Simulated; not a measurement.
# Dielectric response of Li2S (110) films, part 5 of 5

How well do thin antifluorite Li2S (110) films screen a perpendicular field?

Plane-wave DFT, PBE, built-in PAW (the session's first sound run).

So far. Step 24 (The bulk with HSE06): The gap is 4.34 eV. Step 25 (Band edges against the vacuum, levels HSE06): The program warns that the averaged potential varies by 0.01 eV in the slab's middle, which these edges carry as an error.

### 26. Varying the input

This step: plane-wave DFT, PBE, built-in PAW.

System of this step: Li2S (110), 4 units. The cell holds 12 atoms: 4 S and 8 Li. Cell: a = 4.045 Å, b = 5.720 Å, c = 24.067 Å, α = 90.0°, β = 90.0°, γ = 90.0°. It derives from Li2S (antifluorite Li2S). Vacuum lies along c.

An input spoilt on purpose, to show how the run answers: it repeats the earlier run at 0.05 V/Å, 4 units with scf.max_iter to 3.

input.yaml

```yaml
crystal:
  lattice:
    - [4.04465079, 0.0, 0.0]
    - [0.0, 5.72, 0.0]
    - [0.0, 0.0, 24.0669761826]
  atoms:
    - { symbol: S, position: [0.5, 0.5, 0.377069751] }
    - { symbol: Li, position: [0.0, 0.7229570708, 0.3796633694] }
    - { symbol: Li, position: [0.0, 0.2770429292, 0.3796633694] }
    - { symbol: S, position: [0.0, 0.0, 0.4557444502] }
    - { symbol: Li, position: [0.5, 0.2513921011, 0.4583795216] }
    - { symbol: Li, position: [0.5, 0.7486078989, 0.4583795216] }
    - { symbol: S, position: [0.5, 0.5, 0.5442555536] }
    - { symbol: Li, position: [0.0, 0.7513920997, 0.5416204775] }
    - { symbol: Li, position: [0.0, 0.2486079003, 0.5416204775] }
    - { symbol: S, position: [0.0, 0.0, 0.6229302508] }
    - { symbol: Li, position: [0.5, 0.2229570731, 0.6203366288] }
    - { symbol: Li, position: [0.5, 0.7770429269, 0.6203366288] }
kpoints:
  mp_grid: { grid: [6, 6, 1] }
hamiltonian:
  xc: pbe
scf:
  occupations: { method: fixed }
  convergence: { dr2_threshold: 1.0e-10 }
  max_iter: 3
efield:
  axis: 3
  dipole_correction: true
  ramp_position: 0.97
  ramp_width: 0.06
  amplitude: 0.05
output:
  write_potential: true
  write_density: true
  volumetric_format: npy
```

Started as:

```
$ dft run input.yaml --threads 4 --pin off --max-ram 12288MiB --backend cpu --events-out ev --progress --plain --runs-dir out
```

Numbers of over 12 decimals in the logs are rounded to 6 here.

The program printed:

```text
Engine: dft, aarch64-unknown-linux-gnu
Pseudopotentials: kind: paw
Pseudopotential: S, paw, valence charge 6, recommended cutoff 420 eV (normal), S.paw
Pseudopotential: Li, paw, valence charge 3, recommended cutoff 420 eV (normal), Li.paw
Functional definition: PBE
  parameter kappa = 0.804
  parameter beta = 0.066725
  exchange = pbe_x(kappa = kappa, mu = beta*pi^2/3)
  correlation = pbe_c(beta = beta)
Crystal: 12 atoms, lattice volume = 556.799 Å³
Basis set: ecut = 420 eV, 10927 PW (Γ)
Bands: 36, of which v1, the nominal top of the filled ones, is band 24 counted from 1 (23 counted from 0)
Symmetry: 4 space group operations
k-points: 16 of 36
Non-local potential: S, projectors of the file, l = 0: 2, l = 1: 2, l = 2: 2
Non-local potential: Li, projectors of the file, l = 0: 3, l = 1: 2, l = 2: 1
PAW form: soft (Blöchl's): semilocal exchange-correlation on the pseudo side does not see the compensation charge
PAW one-centre angular grid: S, 110 points (default); XC on 64 Gauss nodes
PAW one-centre angular grid: Li, 110 points (default); XC on 64 Gauss nodes
Initial density: superposition of atomic densities (neutral atoms: chi_scale 0, normalization atom, screened)
Initial wavefunctions: pseudopotential atomic-orbital guess
Functional: x = pbe(κ = 0.804, μ = 0.219515), c = pbe(β = 0.066725)
SCF iter   1: F=—  HF=-5263.818003 eV  |F-HF|=—  |Δ(HF+E_count)|=         —  Δρ=2.25e-2  dr2=9.24e0  ethr=3.10e-3  p=0.056 e·Å  D=1.83e-2 V/Å  ΔV_dip=-0.44 eV  dr2_dipole=3.74e-4  V_vac-E_F(+/−)=10.63/9.97 eV  ⟨swp⟩=28.0  Hψ=9110  notcnv=0
efield: sawtooth ramp at fractional position 0.9700 (set: `efield.ramp_position`, or a place that a band, a saddle search or an elastic batch's reference lends), width 0.0600; the density the first Hamiltonian is built on has a dipole p = 0.056 e·Å; the dipole correction subtracts the counter field D = 1.83e-2 V/Å, which shifts the + side's vacuum level by -0.44 eV against the − side's; the planar-averaged density in the ramp window peaks in size at 8.7e-7 e/Å³
preconditioner: auto → Resta (q_TF=auto, 1.813 Å⁻¹)  ε∞=1.7  [insulator: Δε(μ)=4.489 eV  Ē_g=10.639 eV  n_scr=48 (ndim 8)  ℏωp=8.9 eV  f_vac=0.552  ε∞_Penn≈1.7  vacuum switching on, ρ_ref=8.2e-3 e/Å³]
SCF iter   2: F=—  HF=-5260.669504 eV  |F-HF|=—  |Δ(HF+E_count)|=    3.15e0  Δρ=9.01e-3  dr2=8.30e-1  ethr=3.10e-3  p=0.041 e·Å  D=1.32e-2 V/Å  ΔV_dip=-0.32 eV  dr2_dipole=2.30e-5  V_vac-E_F(+/−)=7.24/6.46 eV  ⟨swp⟩=19.9  Hψ=6386  notcnv=0  κ⁻¹=1.0e0(r=1)
SCF iter   3: F=—  HF=-5260.547804 eV  |F-HF|=—  |Δ(HF+E_count)|=   1.22e-1  Δρ=4.59e-3  dr2=1.70e-1  ethr=1.73e-3  p=0.044 e·Å  D=1.45e-2 V/Å  ΔV_dip=-0.35 eV  dr2_dipole=1.14e-5  V_vac-E_F(+/−)=6.38/5.63 eV  ⟨swp⟩=21.4  Hψ=5172  notcnv=0  κ⁻¹=3.3e-2(r=2)
Error: did not converge after 3 iterations: dr2 = 1.70e-1 (threshold 1.00e-10), under the density mixer `broyden`, which `scf.mixing.algorithm: auto` chose by the deck's other keys (type `scf.mixing.algorithm: broyden` to keep it); at k-index 0, counted from 0 in this SCF's own list of k-points, the highest band that the last eigensolve's fill by count filled, -3.232164 eV, and the lowest that it left empty, 0.394260 [...]
```

Run time: 11 s. Hardware: 4 threads of Arm Neoverse V1, shared host; peak memory 0.8 GiB.

The run stopped without converging, so none of its numbers is a property of the system.

The program's message: “Error: did not converge after 3 iterations: dr2 = 1.70e-1 (threshold 1.00e-10), under the density mixer `broyden`, which `scf.mixing.algorithm: auto` chose by the deck's other keys (type `scf.mixing.a …”

The fault put into the input: too few SCF iterations.

### 27. The same run with other settings: scf.mixing.algorithm = "msr1" and scf.mixing.beta = 0.9

Another changed input: it repeats the earlier run at 0.05 V/Å, 4 units with scf.mixing.algorithm to msr1 and scf.mixing.beta to 0.9.

input.yaml: that of step 26 with these lines changed.

```diff
@@ -25,3 +25,3 @@
   convergence: { dr2_threshold: 1.0e-10 }
-  max_iter: 3
+  mixing: { algorithm: msr1, beta: 0.9 }
 efield:
```

The program printed:

```text
[...]
Crystal: 12 atoms, lattice volume = 556.799 Å³
Basis set: ecut = 420 eV, 10927 PW (Γ)
Bands: 36, of which v1, the nominal top of the filled ones, is band 24 counted from 1 (23 counted from 0)
Symmetry: 4 space group operations
k-points: 16 of 36
[...]
SCF iter   1: F=—  HF=-5263.820574 eV  |F-HF|=—  |Δ(HF+E_count)|=         —  Δρ=2.25e-2  dr2=9.25e0  ethr=3.10e-3  p=0.056 e·Å  D=1.83e-2 V/Å  ΔV_dip=-0.44 eV  dr2_dipole=3.82e-4  V_vac-E_F(+/−)=10.63/9.97 eV  ⟨swp⟩=5.8  Hψ=2478  notcnv=0  defer=156
[...]
SCF iter  12: F=-5260.574823 eV  HF=-5260.574823 eV  |F-HF|=4.00e-11  |Δ(HF+E_count)|=  3.11e-10  Δρ=7.20e-8  dr2=5.34e-11  ethr=1.00e-12  p=0.043 e·Å  D=1.39e-2 V/Å  ΔV_dip=-0.33 eV  dr2_dipole=1.82e-13  V_vac-E_F(+/−)=5.77/5.00 eV  ⟨swp⟩=27.4  Hψ=4266  notcnv=0
SCF 1 converged in 12 iterations: F = -5260.574823 eV  dr2 = 5.34e-11
[...]
SCF converged after 12 iterations
Free energy (F): -5260.574823 eV
[...]
Internal energy: -5260.574823 eV  (E = F + TS)
E sigma→0 (E₀):  -5260.574823 eV
Fermi energy:    -2.806768 eV
Dipole field:    D = 0.013875 V/Å  (p = 0.042693 e·Å, saw-weighted, corrected)
Work function:   not extracted (applied field tilts the vacuum); planar V_es + V_field profile in the machine report
[...]
--- Band table (eV; the first three rows and the last of 16) ---
  k-point 0: bands = [... 20 lower, -3.1755, -2.9997, -2.8242, -2.8068, 0.7875, 0.9931, 1.4614, 2.3374, ... 8 higher]
  k-point 1: bands = [... 20 lower, -3.0377, -2.9760, -2.9175, -2.9069, 0.9784, 1.0918, 1.5954, 2.4089, ... 8 higher]
  k-point 2: bands = [... 20 lower, -3.1825, -3.1208, -3.0264, -2.9134, 1.2775, 1.3933, 1.9780, 2.4884, ... 8 higher]
  k-point 15: bands = [... 20 lower, -3.3206, -3.2779, -3.0158, -2.9482, 2.4711, 2.5740, 2.6563, 2.7163, ... 8 higher]
```

Wall time 12 s (4 threads); peak memory 0.96 GiB; 46 s of CPU time.

Numbers from this step:

* gap on the k-mesh: 3.594 eV
* dipole along the normal: 0.04269 e·Å

| quantity | this run | earlier run | difference |
| --- | --- | --- | --- |
| dipole along the normal (e·Å) | 0.04269 | 0.04269 | 1.8e-6 |
| gap on the k-mesh (eV) | 3.594 | 3.594 | -3.4e-6 |

Nothing in the table moves by 0.01 in its unit (for the dipole 0.5 % and 5e-5 e·Å).

### 28. Summary of results

```json
{
  "electronic ε from the thickness series": "3.85",
  "static ε from the thickness series": "7.90",
  "local electronic ε, middle of 9 units": "3.86",
  "ionisation energy, levels by PBE": "5.44 eV",
  "electron affinity, levels by PBE": "2.04 eV",
  "ionisation energy, levels by HSE06": "6.15 eV",
  "electron affinity, levels by HSE06": "1.81 eV"
}
```

In words: The films give an electronic ε of 3.85 and a static ε of 7.90. The slope of the series and the field inside the thickest film give 3.85 and 3.86, in agreement. Ions raise ε from 3.85 to 7.90. The static value rests on two thicknesses alone. HSE06 levels deepen the valence edge by 0.71 eV on the same PBE surface dipole. The alignment warns that the averaged potential still varies by 0.01 eV in the slab's middle, which the band edges carry as an error. The in-plane lattice constants are held at typed bulk values. Semilocal functionals tend to overestimate the electronic ε a little.

[Logs are printed without paths, hosts, clocks, repeated set-up lines and the standing remarks that a program may print on its own settings, such as how far it seeks lower states.]

[Hosts, paths, dates, database ids (printed as entryN), source tags and the programs' standing remarks are cut or masked in the printed files.]

[Maps of the electrostatic potential energy from the program leave out the sawtooth potential of an applied field or a dipole correction, so their vacuum need not be flat; planar profiles and work functions include it.]
